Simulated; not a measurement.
# 1T-PtTe2 3 layers, AA: dipole of the cell against applied field, fitted and tested on a withheld row

System: 1T-PtTe2 3 layers, AA, 6 Te and 3 Pt in the cell. Cell as run: a = 4.026, b = 4.026, c = 31.061 Å, angles 90.0, 90.0, 120.0°, 9 atoms. From the study “3-layer 1T-PtTe2 (AA) in a perpendicular field”.

Method: plane-wave DFT, PBE-D3(BJ), built-in PAW (set soft_1); response to a field along the normal, atoms held; PAW set soft_1. The program's warnings: xc potential rough in thin density. There is no gap over 0.03 eV, with or without the field. The main runs have no spin polarisation; a magnetic state could lie lower and would change these results. Spin-orbit coupling is left out, which matters for the bands of elements this heavy.

Computed values, one withheld:

| applied field (V/Å) | dipole of the cell (e·Å) |
| --- | --- |
| -0.1 | -0.1219 |
| 0 | 0.0000 |
| 0.1 | 0.1219 |
| 0.2 | ? |
| 0.3 | 0.3659 |

**Question.** What dipole of the cell should the row at applied field = 0.2 V/Å hold? Fit a suitable law to the other rows.

**Law.** In a weak field the induced dipole is proportional to the field, so the points should lie on a straight line whose intercept is the permanent dipole. In symbols, p = c0 + c1 F, with dipole of the cell in e·Å.

**Fit.** Least squares on 4 rows: the means are 0.075 for F and 0.091475 for the value; the sums about the means are Sxx = 0.0875 and Sxy = 0.106707. So c1 = Sxy/Sxx = 1.21951 and c0 = 0.091475 − c1 × 0.075 = 1.1429e-5.

| applied field (V/Å) | computed | fit | computed − fit |
| --- | --- | --- | --- |
| -0.1 | -0.1219 | -0.12194 | 0.00004 |
| 0 | 0.0000 | 0.00001 | -0.00001 |
| 0.1 | 0.1219 | 0.12196 | -0.00006 |
| 0.3 | 0.3659 | 0.36586 | 0.00004 |

The slope, 1.22 e Å²/V, is the response of the cell; times 14.40 eV Å it is a polarisability volume α of 17.6 Å³. Over the cell's area of 14.04 Å², 4πα/A = 15.7 Å, which in a slab model is d (1 − 1/ε).

**Prediction.** At applied field = 0.2 V/Å the law predicts 0.24391 e·Å. The computed value is 0.2439 e·Å, within one unit of its last digit of the prediction. The row lies between fitted rows, so this is an interpolation. The miss is of the size of the rounding of the printed values.

Measured cost of this study's runs, whether or not they are used above (PBE-D3(BJ), Te2Pt, 9 atoms, k-mesh 12×12×1, cutoff 420 eV), all on 4 threads of Arm Neoverse V1, shared host:

| run | runs | wall time |
| --- | --- | --- |
| SCF, bands and DOS | 1 | 77 s |
| SCF and bands | 4 | 76 to 78 s each |

[Hosts, paths, dates, database ids (printed as entryN), source tags and the programs' standing remarks are cut or masked in the printed files.]

[Maps of the electrostatic potential energy from the program leave out the sawtooth potential of an applied field or a dipole correction, so their vacuum need not be flat; planar profiles and work functions include it.]
